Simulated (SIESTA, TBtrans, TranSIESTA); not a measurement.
**2 Pt atoms in a Pb chain (relaxed at zero bias, lead layers held): electron transport**

Wanted: T(E) and the current-voltage curve of 2 Pt atoms in a Pb chain (relaxed at zero bias, lead layers held). The current runs along the third cell vector; the first and last atoms are layers of the leads.

Main program and level: SIESTA 5.4.2, TranSIESTA 5.4.2 and TBtrans 5.4.2; PBE, numerical atomic orbitals (SZP), PseudoDojo norm-conserving files converted to PSML; Green functions with half-infinite leads, in the first sound run; inputs show where later runs differ.

### 1. The structure

The cell holds 12 atoms: 10 Pb and 2 Pt. Cell: a = 9.000 Å, b = 9.000 Å, c = 33.791 Å, α = 90.0°, β = 90.0°, γ = 90.0°. Regions: left electrode layer, 3 atoms (3 Pb); scattering region, 6 atoms (4 Pb and 2 Pt); right electrode layer, 3 atoms (3 Pb). Vacuum lies along a and b. The structure's axis is c.

Coordinates:

```cif
data_structure
_symmetry_space_group_name_H-M 'P 1'
_symmetry_Int_Tables_number 1
_cell_length_a 9.0000
_cell_length_b 9.0000
_cell_length_c 33.7910
_cell_angle_alpha 90.000
_cell_angle_beta 90.000
_cell_angle_gamma 90.000
_cell_volume 2737.07
loop_
_atom_site_label
_atom_site_type_symbol
_atom_site_fract_x
_atom_site_fract_y
_atom_site_fract_z
_atom_site_occupancy
Pb1 Pb 0.50000 0.50000 0.04291 1
Pb2 Pb 0.50000 0.50000 0.12873 1
Pb3 Pb 0.50000 0.50000 0.21455 1
Pb4 Pb 0.50000 0.50000 0.30038 1
Pb5 Pb 0.50000 0.50000 0.38620 1
Pt6 Pt 0.50000 0.50000 0.46449 1
Pt7 Pt 0.50000 0.50000 0.53551 1
Pb8 Pb 0.50000 0.50000 0.61380 1
Pb9 Pb 0.50000 0.50000 0.69962 1
Pb10 Pb 0.50000 0.50000 0.78545 1
Pb11 Pb 0.50000 0.50000 0.87127 1
Pb12 Pb 0.50000 0.50000 0.95709 1
```

### 2. Relaxation with the leads held

The cell was put together by a script, and a conductance hangs on how the channel binds, so the channel relaxes first, in a cell of fixed length. The input lists the atoms that are held; the electrode layers are among them, since they must match the electrode run.

RELAX.fdf reads:

```
SystemLabel RELAX
NumberOfAtoms 12
NumberOfSpecies 2
%block ChemicalSpeciesLabel
  1 82 Pb
  2 78 Pt
%endblock ChemicalSpeciesLabel
LatticeConstant 1.0 Ang
%block LatticeVectors
  9.000000 0.000000 0.000000
  0.000000 9.000000 0.000000
  0.000000 0.000000 33.791000
%endblock LatticeVectors
AtomicCoordinatesFormat Ang
%block AtomicCoordinatesAndAtomicSpecies
  4.500000 4.500000 1.450000 1
  4.500000 4.500000 4.350000 1
  4.500000 4.500000 7.250000 1
  4.500000 4.500000 10.150000 1
  4.500000 4.500000 13.050000 1
  4.500000 4.500000 15.695500 2
  4.500000 4.500000 18.095500 2
  4.500000 4.500000 20.741000 1
  4.500000 4.500000 23.641000 1
  4.500000 4.500000 26.541000 1
  4.500000 4.500000 29.441000 1
  4.500000 4.500000 32.341000 1
%endblock AtomicCoordinatesAndAtomicSpecies
XC.Functional GGA
XC.Authors PBE
PAO.BasisSize DZP
PAO.EnergyShift 0.01 Ry
PAO.SplitNorm 0.15
Mesh.Cutoff 300 Ry
ElectronicTemperature 800 K
Spin non-polarized
MaxSCFIterations 100
SCF.MustConverge false
SCF.DM.Tolerance 0.0002
SCF.H.Tolerance 0.002 eV
SCF.Mixer.Method Pulay
SCF.Mixer.Weight 0.1
SCF.Mixer.History 10
WriteMullikenPop 1
%block kgrid.MonkhorstPack
  1 0 0 0.0
  0 1 0 0.0
  0 0 3 0.0
%endblock kgrid.MonkhorstPack
MD.TypeOfRun Broyden
MD.Steps 40
MD.MaxForceTol 0.05 eV/Ang
MD.MaxDispl 0.15 Ang
Geometry.Must.Converge false
WriteForces true
WriteMDXmol true
%block Geometry.Constraints
  atom [1 -- 3]
  atom [10 -- 12]
%endblock Geometry.Constraints
```

Command:

```
$ OMP_NUM_THREADS=1 mpirun -n 4 siesta RELAX.fdf > relax.out
```

Log:

```text
[set-up: chosen lines alone; mixer, timer, moment and ruler lines and repeats of a warning are left out throughout]
                           *  WELCOME TO SIESTA  *
reinit: Reading from file RELAX.fdf
reinit: System Label: RELAX
Semicore shell(s) with 10 electrons included in the valence for Pb
Semicore shell(s) with  8 electrons included in the valence for Pt
%block PAO.Basis                 # Define Basis set
# WARNING: This information might be incomplete!
Pb                    4                    # Species label, number of l-shells
 n=6   0   2                         # n, l, Nzeta
   5.458      3.944
   1.000      1.000
 n=6   1   2                         # n, l, Nzeta
   7.641      5.652
   1.000      1.000
 n=5   2   1                         # n, l, Nzeta
   3.677
   1.000
 n=6   2   1                         # n, l, Nzeta
   7.641
   1.000
Pt                    5                    # Species label, number of l-shells
 n=5   0   1                         # n, l, Nzeta
   2.496
   1.000
 n=6   0   2                         # n, l, Nzeta
   6.393      4.658
   1.000      1.000
 n=5   1   1                         # n, l, Nzeta
   2.949
   1.000
 n=6   1   1                         # n, l, Nzeta
   6.393
   1.000
 n=5   2   2                         # n, l, Nzeta
   4.859      3.270
   1.000      1.000
%endblock PAO.Basis
siesta: System type = chain
initatomlists: Number of atoms, orbitals, and projectors:     12   218   244
redata: Spin configuration                          = none
redata: Mesh Cutoff                                 =   300.0000 Ry
redata: Max. number of SCF Iter                     =      100
Total number of electrons:   176.000000
siesta: k-grid: Number of k-points = 2
  [ 1 -- 3 ]
  [ 10 -- 12 ]
                        Begin Broyden opt. move =      0
Attempting to read DM from file... Failed...
InitMesh: MESH = 96 x 96 x 360 = 3317760
InitMesh: Mesh cutoff (required, used) =   300.000   313.693 Ry
[...]
iscf     Eharris(eV)        E_KS(eV)     FreeEng(eV)     dDmax    Ef(eV) dHmax(eV)
   scf:    1   -25220.661987   -25888.324204   -25888.619835  1.243162 -2.592745 99.674011
   scf:    2   -23187.518341   -25469.267128   -25469.416260  1.166853 -3.090250110.654931
   scf:    3   -26428.275452   -26185.433324   -26185.715290  1.115086 -3.302658 29.902941
   scf:    4   -26224.817946   -26207.706465   -26207.948375  0.146980 -3.394067 19.177158
   scf:    5   -26226.037354   -26218.020495   -26218.257838  0.090124 -3.482825 11.333888
   scf:    6   -22192.305369   -24931.646713   -24931.804500  2.255290 -2.767009184.323703
   scf:    7   -25835.633962   -26201.514591   -26201.784220  1.949802 -3.823724 25.371516
   scf:    8   -26206.158236   -26203.877262   -26204.147511  0.010398 -3.829180 24.271321
   scf:    9   -26232.224654   -26224.053305   -26224.340924  0.169195 -3.926683  5.522284
   scf:   10   -26224.257356   -26224.199423   -26224.499422  0.035262 -3.929329  4.351439
   scf:   11   -26224.312937   -26224.668724   -26225.006283  0.108927 -3.933781  2.551573
   scf:   12   -26208.106988   -26219.543312   -26219.800899  0.241663 -3.928208 12.630327
[... 61 or more further cycles, with the geometry moves between them ...]
   scf:    2   -26212.302845   -26221.355891   -26221.619969  0.104476 -3.884006 10.974454
   scf:    3   -26226.258831   -26225.714642   -26226.026143  0.096417 -3.871234  0.564083
   scf:    4   -26225.709191   -26225.719751   -26226.039545  0.007927 -3.868642  0.061169
   scf:    5   -26225.721411   -26225.721351   -26226.038936  0.001995 -3.869252  0.144810
   scf:    6   -26225.720409   -26225.721011   -26226.039575  0.000939 -3.868938  0.061012
   scf:    7   -26225.720170   -26225.720594   -26226.039616  0.000738 -3.868628  0.051149
   scf:    8   -26225.719820   -26225.720233   -26226.039711  0.000444 -3.868495  0.014739
   scf:    9   -26225.719323   -26225.719800   -26226.039706  0.000417 -3.868373  0.019592
   scf:   10   -26225.720432   -26225.720130   -26226.039718  0.000307 -3.868484  0.008054
   scf:   11   -26225.720029   -26225.720080   -26226.039719  0.000081 -3.868470  0.004201
   scf:   12   -26225.720031   -26225.720055   -26226.039720  0.000027 -3.868462  0.002120
   scf:   13   -26225.720006   -26225.720031   -26226.039720  0.000024 -3.868453  0.000103
SCF Convergence by DM+H criterion
max |DM_out - DM_in|         :     0.0000236379
max |H_out - H_in|      (eV) :     0.0001025895
SCF cycle converged after 13 iterations
[...]
siesta: E_KS(eV) =           -26225.7200
[...]
Max    0.035761    constrained
[...]
outcoor: Relaxed atomic coordinates (Ang):
[...]
siesta: Final energy (eV):
siesta:  Band Struct. =   -3563.848178
siesta:       Kinetic =   11437.524102
siesta:       Hartree =   17281.679016
siesta:         Edftu =       0.000000
siesta:       Eso     =       0.000000
siesta:    Ext. field =       0.000000
siesta:         Exch. =   -6305.303377
siesta:         Corr. =    -416.037708
siesta:     Bulk bias =       0.000000
siesta:   Exch.-corr. =   -6721.341085
siesta:  Ion-electron =  -45563.476119
siesta:       Ion-ion =   -2660.105944
siesta:       Ekinion =       0.000000
siesta: D3 dispersion =       0.000000
siesta:         Total =  -26225.720031
siesta:         Fermi =      -3.868453
siesta: Atomic forces (eV/Ang):
siesta:      1   -0.000000   -0.000000   -0.094702
siesta:      2    0.000000    0.000000   -0.032937
siesta:      3    0.000000   -0.000000    0.150721
siesta:      4    0.000000    0.000000    0.014892
siesta:      5   -0.000000    0.000000    0.035735
siesta:      6   -0.000000   -0.000000    0.016515
siesta:      7   -0.000000    0.000000   -0.016481
siesta:      8   -0.000000   -0.000000   -0.035761
siesta:      9    0.000000    0.000000   -0.014907
siesta:     10   -0.000000   -0.000000   -0.150711
siesta:     11    0.000000   -0.000000    0.032936
siesta:     12   -0.000000    0.000000    0.094702
siesta: ----------------------------------------
siesta:    Tot   -0.000000    0.000000    0.000002
[...]
WARNING: BASIS_ENTHALPY and BASIS_HARRIS_ENTHALPY files are deprecated. They will be removed in future releases.
[...]
Mulliken Atomic Populations:
Atom #   charge [q] valence [e]  Species
     1    -0.003716   14.003716  Pb
     2     0.010424   13.989576  Pb
     3    -0.009446   14.009446  Pb
     4    -0.017258   14.017258  Pb
     5     0.171650   13.828350  Pb
     6    -0.151653   18.151653  Pt
     7    -0.151654   18.151654  Pt
     8     0.171650   13.828350  Pb
     9    -0.017258   14.017258  Pb
    10    -0.009446   14.009446  Pb
    11     0.010424   13.989576  Pb
    12    -0.003716   14.003716  Pb
--------------------
 Total     0.000000
[...]
Job completed
Job completed
```

Run time: 2.4 min. Hardware: 4 MPI ranks of Arm Neoverse N1, shared host; peak memory 1.2 GiB.

Step by step:

```csv
step,energy less that of the first step (eV)
1,0.0000
2,-0.1018
3,-0.1464
4,-0.1586
```

The atoms that moved most (Å):

```csv
atom,dx,dy,dz,length
Pb8,0.000,0.000,-0.070,0.070
Pb5,0.000,0.000,0.070,0.070
Pt6,0.000,0.000,-0.032,0.032
Pt7,0.000,0.000,0.032,0.032
Pb9,0.000,0.000,0.025,0.025
Pb4,0.000,0.000,-0.025,0.025
```

The relaxed structure:

```cif
data_structure
_symmetry_space_group_name_H-M 'P 1'
_symmetry_Int_Tables_number 1
_cell_length_a 9.0000
_cell_length_b 9.0000
_cell_length_c 33.7910
_cell_angle_alpha 90.000
_cell_angle_beta 90.000
_cell_angle_gamma 90.000
_cell_volume 2737.07
loop_
_atom_site_label
_atom_site_type_symbol
_atom_site_fract_x
_atom_site_fract_y
_atom_site_fract_z
_atom_site_occupancy
Pb1 Pb 0.50000 0.50000 0.04291 1
Pb2 Pb 0.50000 0.50000 0.12873 1
Pb3 Pb 0.50000 0.50000 0.21455 1
Pb4 Pb 0.50000 0.50000 0.29964 1
Pb5 Pb 0.50000 0.50000 0.38827 1
Pt6 Pt 0.50000 0.50000 0.46354 1
Pt7 Pt 0.50000 0.50000 0.53646 1
Pb8 Pb 0.50000 0.50000 0.61173 1
Pb9 Pb 0.50000 0.50000 0.70036 1
Pb10 Pb 0.50000 0.50000 0.78545 1
Pb11 Pb 0.50000 0.50000 0.87127 1
Pb12 Pb 0.50000 0.50000 0.95709 1
```

This step gave:

- free energy: -26226.0397 eV
- Fermi energy: -3.868 eV
- orbitals: 218
- largest force component on a free atom: 0.03576 eV/Å
- geometry steps: 5

The path lists 4 of the run's 5 geometries; the energy of the last one is missing from the table. From the first geometry to the last the energy changes by -0.160 eV.

### 3. One principal layer of the lead

This step: PBE, numerical atomic orbitals (SZP), PseudoDojo norm-conserving files converted to PSML; periodic bulk run (SIESTA 5.4.2).

System of this step: principal layer of the lead. The cell holds 3 atoms: 3 Pb. Its edges and angles: a = 9.000 Å, b = 9.000 Å, c = 8.700 Å, α = 90.0°, β = 90.0°, γ = 90.0°. Vacuum lies along a and b. The structure's axis is c.

The half-infinite leads enter through self-energies, which come from the Hamiltonian of one bulk principal layer. This run also gives the lead's Fermi level, to which the junction is matched.

ELEC.fdf reads:

```
SystemLabel ELEC
NumberOfAtoms 3
NumberOfSpecies 2
%block ChemicalSpeciesLabel
  1 82 Pb
  2 78 Pt
%endblock ChemicalSpeciesLabel
LatticeConstant 1.0 Ang
%block LatticeVectors
  9.000000 0.000000 0.000000
  0.000000 9.000000 0.000000
  0.000000 0.000000 8.700000
%endblock LatticeVectors
AtomicCoordinatesFormat Ang
%block AtomicCoordinatesAndAtomicSpecies
  4.500000 4.500000 1.450000 1
  4.500000 4.500000 4.350000 1
  4.500000 4.500000 7.250000 1
%endblock AtomicCoordinatesAndAtomicSpecies
XC.Functional GGA
XC.Authors PBE
PAO.BasisSize SZP
PAO.EnergyShift 0.01 Ry
PAO.SplitNorm 0.15
Mesh.Cutoff 300 Ry
ElectronicTemperature 300 K
Spin non-polarized
MaxSCFIterations 200
SCF.MustConverge true
SCF.DM.Tolerance 0.0001
SCF.H.Tolerance 0.001 eV
SCF.Mixer.Method Pulay
SCF.Mixer.Weight 0.1
SCF.Mixer.History 10
WriteMullikenPop 1
%block kgrid.MonkhorstPack
  1 0 0 0.0
  0 1 0 0.0
  0 0 36 0.0
%endblock kgrid.MonkhorstPack
Diag.ParallelOverK true
TS.HS.Save true
TS.DE.Save true
```

Command:

```
$ OMP_NUM_THREADS=1 mpirun -n 4 siesta ELEC.fdf > main.lead.out
```

Log:

```text
[set-up: chosen lines alone; mixer, timer, moment and ruler lines and repeats of a warning are left out throughout]
                           *  WELCOME TO SIESTA  *
reinit: Reading from file ELEC.fdf
reinit: System Label: ELEC
Semicore shell(s) with 10 electrons included in the valence for Pb
Semicore shell(s) with  8 electrons included in the valence for Pt
%block PAO.Basis                 # Define Basis set
# WARNING: This information might be incomplete!
Pb                    4                    # Species label, number of l-shells
 n=6   0   1                         # n, l, Nzeta
   5.458
   1.000
 n=6   1   1                         # n, l, Nzeta
   7.641
   1.000
 n=5   2   1                         # n, l, Nzeta
   3.677
   1.000
 n=6   2   1                         # n, l, Nzeta
   7.641
   1.000
Pt                    5                    # Species label, number of l-shells
 n=5   0   1                         # n, l, Nzeta
   2.496
   1.000
 n=6   0   1                         # n, l, Nzeta
   6.393
   1.000
 n=5   1   1                         # n, l, Nzeta
   2.949
   1.000
 n=6   1   1                         # n, l, Nzeta
   6.393
   1.000
 n=5   2   1                         # n, l, Nzeta
   4.859
   1.000
%endblock PAO.Basis
siesta: System type = chain
initatomlists: Number of atoms, orbitals, and projectors:      3    42    54
redata: Spin configuration                          = none
redata: Mesh Cutoff                                 =   300.0000 Ry
redata: Max. number of SCF Iter                     =      200
Total number of electrons:    42.000000
siesta: k-grid: Number of k-points = 19
Attempting to read DM from file... Failed...
InitMesh: MESH = 96 x 96 x 96 = 884736
InitMesh: Mesh cutoff (required, used) =   300.000   314.456 Ry
[...]
iscf     Eharris(eV)        E_KS(eV)     FreeEng(eV)     dDmax    Ef(eV) dHmax(eV)
   scf:    1    -5740.429350    -5737.510948    -5737.519028  0.423273 -3.249906  3.052495
   scf:    2    -5737.637959    -5737.575101    -5737.584011  0.009774 -3.341785  2.633475
   scf:    3    -5737.885432    -5737.747796    -5737.756816  0.052102 -3.894115  0.149098
   scf:    4    -5737.747262    -5737.747713    -5737.756809  0.005969 -3.948582  0.117567
   scf:    5    -5737.748762    -5737.748291    -5737.757306  0.003673 -3.924908  0.033801
   scf:    6    -5737.748429    -5737.748377    -5737.757285  0.001805 -3.908564  0.040803
   scf:    7    -5737.748284    -5737.748337    -5737.757335  0.001103 -3.919219  0.001617
   scf:    8    -5737.748314    -5737.748325    -5737.757335  0.000159 -3.920661  0.003046
   scf:    9    -5737.748338    -5737.748332    -5737.757335  0.000088 -3.919802  0.000034
SCF Convergence by DM+H criterion
max |DM_out - DM_in|         :     0.0000879614
max |H_out - H_in|      (eV) :     0.0000343721
SCF cycle converged after 9 iterations
[...]
siesta: E_KS(eV) =            -5737.7483
[...]
Max    0.000000    constrained
[...]
siesta: Final energy (eV):
siesta:  Band Struct. =    -723.801650
siesta:       Kinetic =    2818.170784
siesta:       Hartree =    3529.035134
siesta:         Edftu =       0.000000
siesta:       Eso     =       0.000000
siesta:    Ext. field =       0.000000
siesta:         Exch. =   -1526.349825
siesta:         Corr. =    -102.055569
siesta:     Bulk bias =       0.000000
siesta:   Exch.-corr. =   -1628.405394
siesta:  Ion-electron =   -9677.804473
siesta:       Ion-ion =    -778.744383
siesta:       Ekinion =       0.000000
siesta: D3 dispersion =       0.000000
siesta:         Total =   -5737.748332
siesta:         Fermi =      -3.919802
[...]
WARNING: BASIS_ENTHALPY and BASIS_HARRIS_ENTHALPY files are deprecated. They will be removed in future releases.
[...]
Mulliken Atomic Populations:
Atom #   charge [q] valence [e]  Species
     1    -0.000000   14.000000  Pb
     2    -0.000000   14.000000  Pb
     3     0.000000   14.000000  Pb
--------------------
 Total    -0.000000
[...]
Job completed
Job completed
```

Wall time 6.2 s (4 MPI ranks); peak memory 0.77 GiB.

Numbers from this step:

| Quantity | Value |
| --- | --- |
| free energy | -5737.7573 eV |
| Fermi energy | -3.920 eV |
| orbitals | 42 |
| largest coupling past the next principal layer | 0 eV |

SIESTA lists orbital radii in bohr. The longest on the lead's atoms, 7.64 bohr, is 4.04 Å, so two such orbitals overlap up to 8.09 Å; the nearest atoms of layers two apart are 11.60 Å apart. The projectors of the pseudopotentials let the Hamiltonian reach a little farther than the overlap.

A principal layer may touch only the next one. The stored Hamiltonian has no element past the next layer.

(Continued in part 2 of 6.)

[Logs are printed without paths, hosts, clocks, repeated set-up lines and the standing remarks that a program may print on its own settings, such as how far it seeks lower states.]

[Hosts, paths, dates, database ids (printed as entryN), source tags and the programs' standing remarks are cut or masked in the printed files.]

[The hand estimate by Mott's formula is printed only where it lies within 25 % of the full integral.]
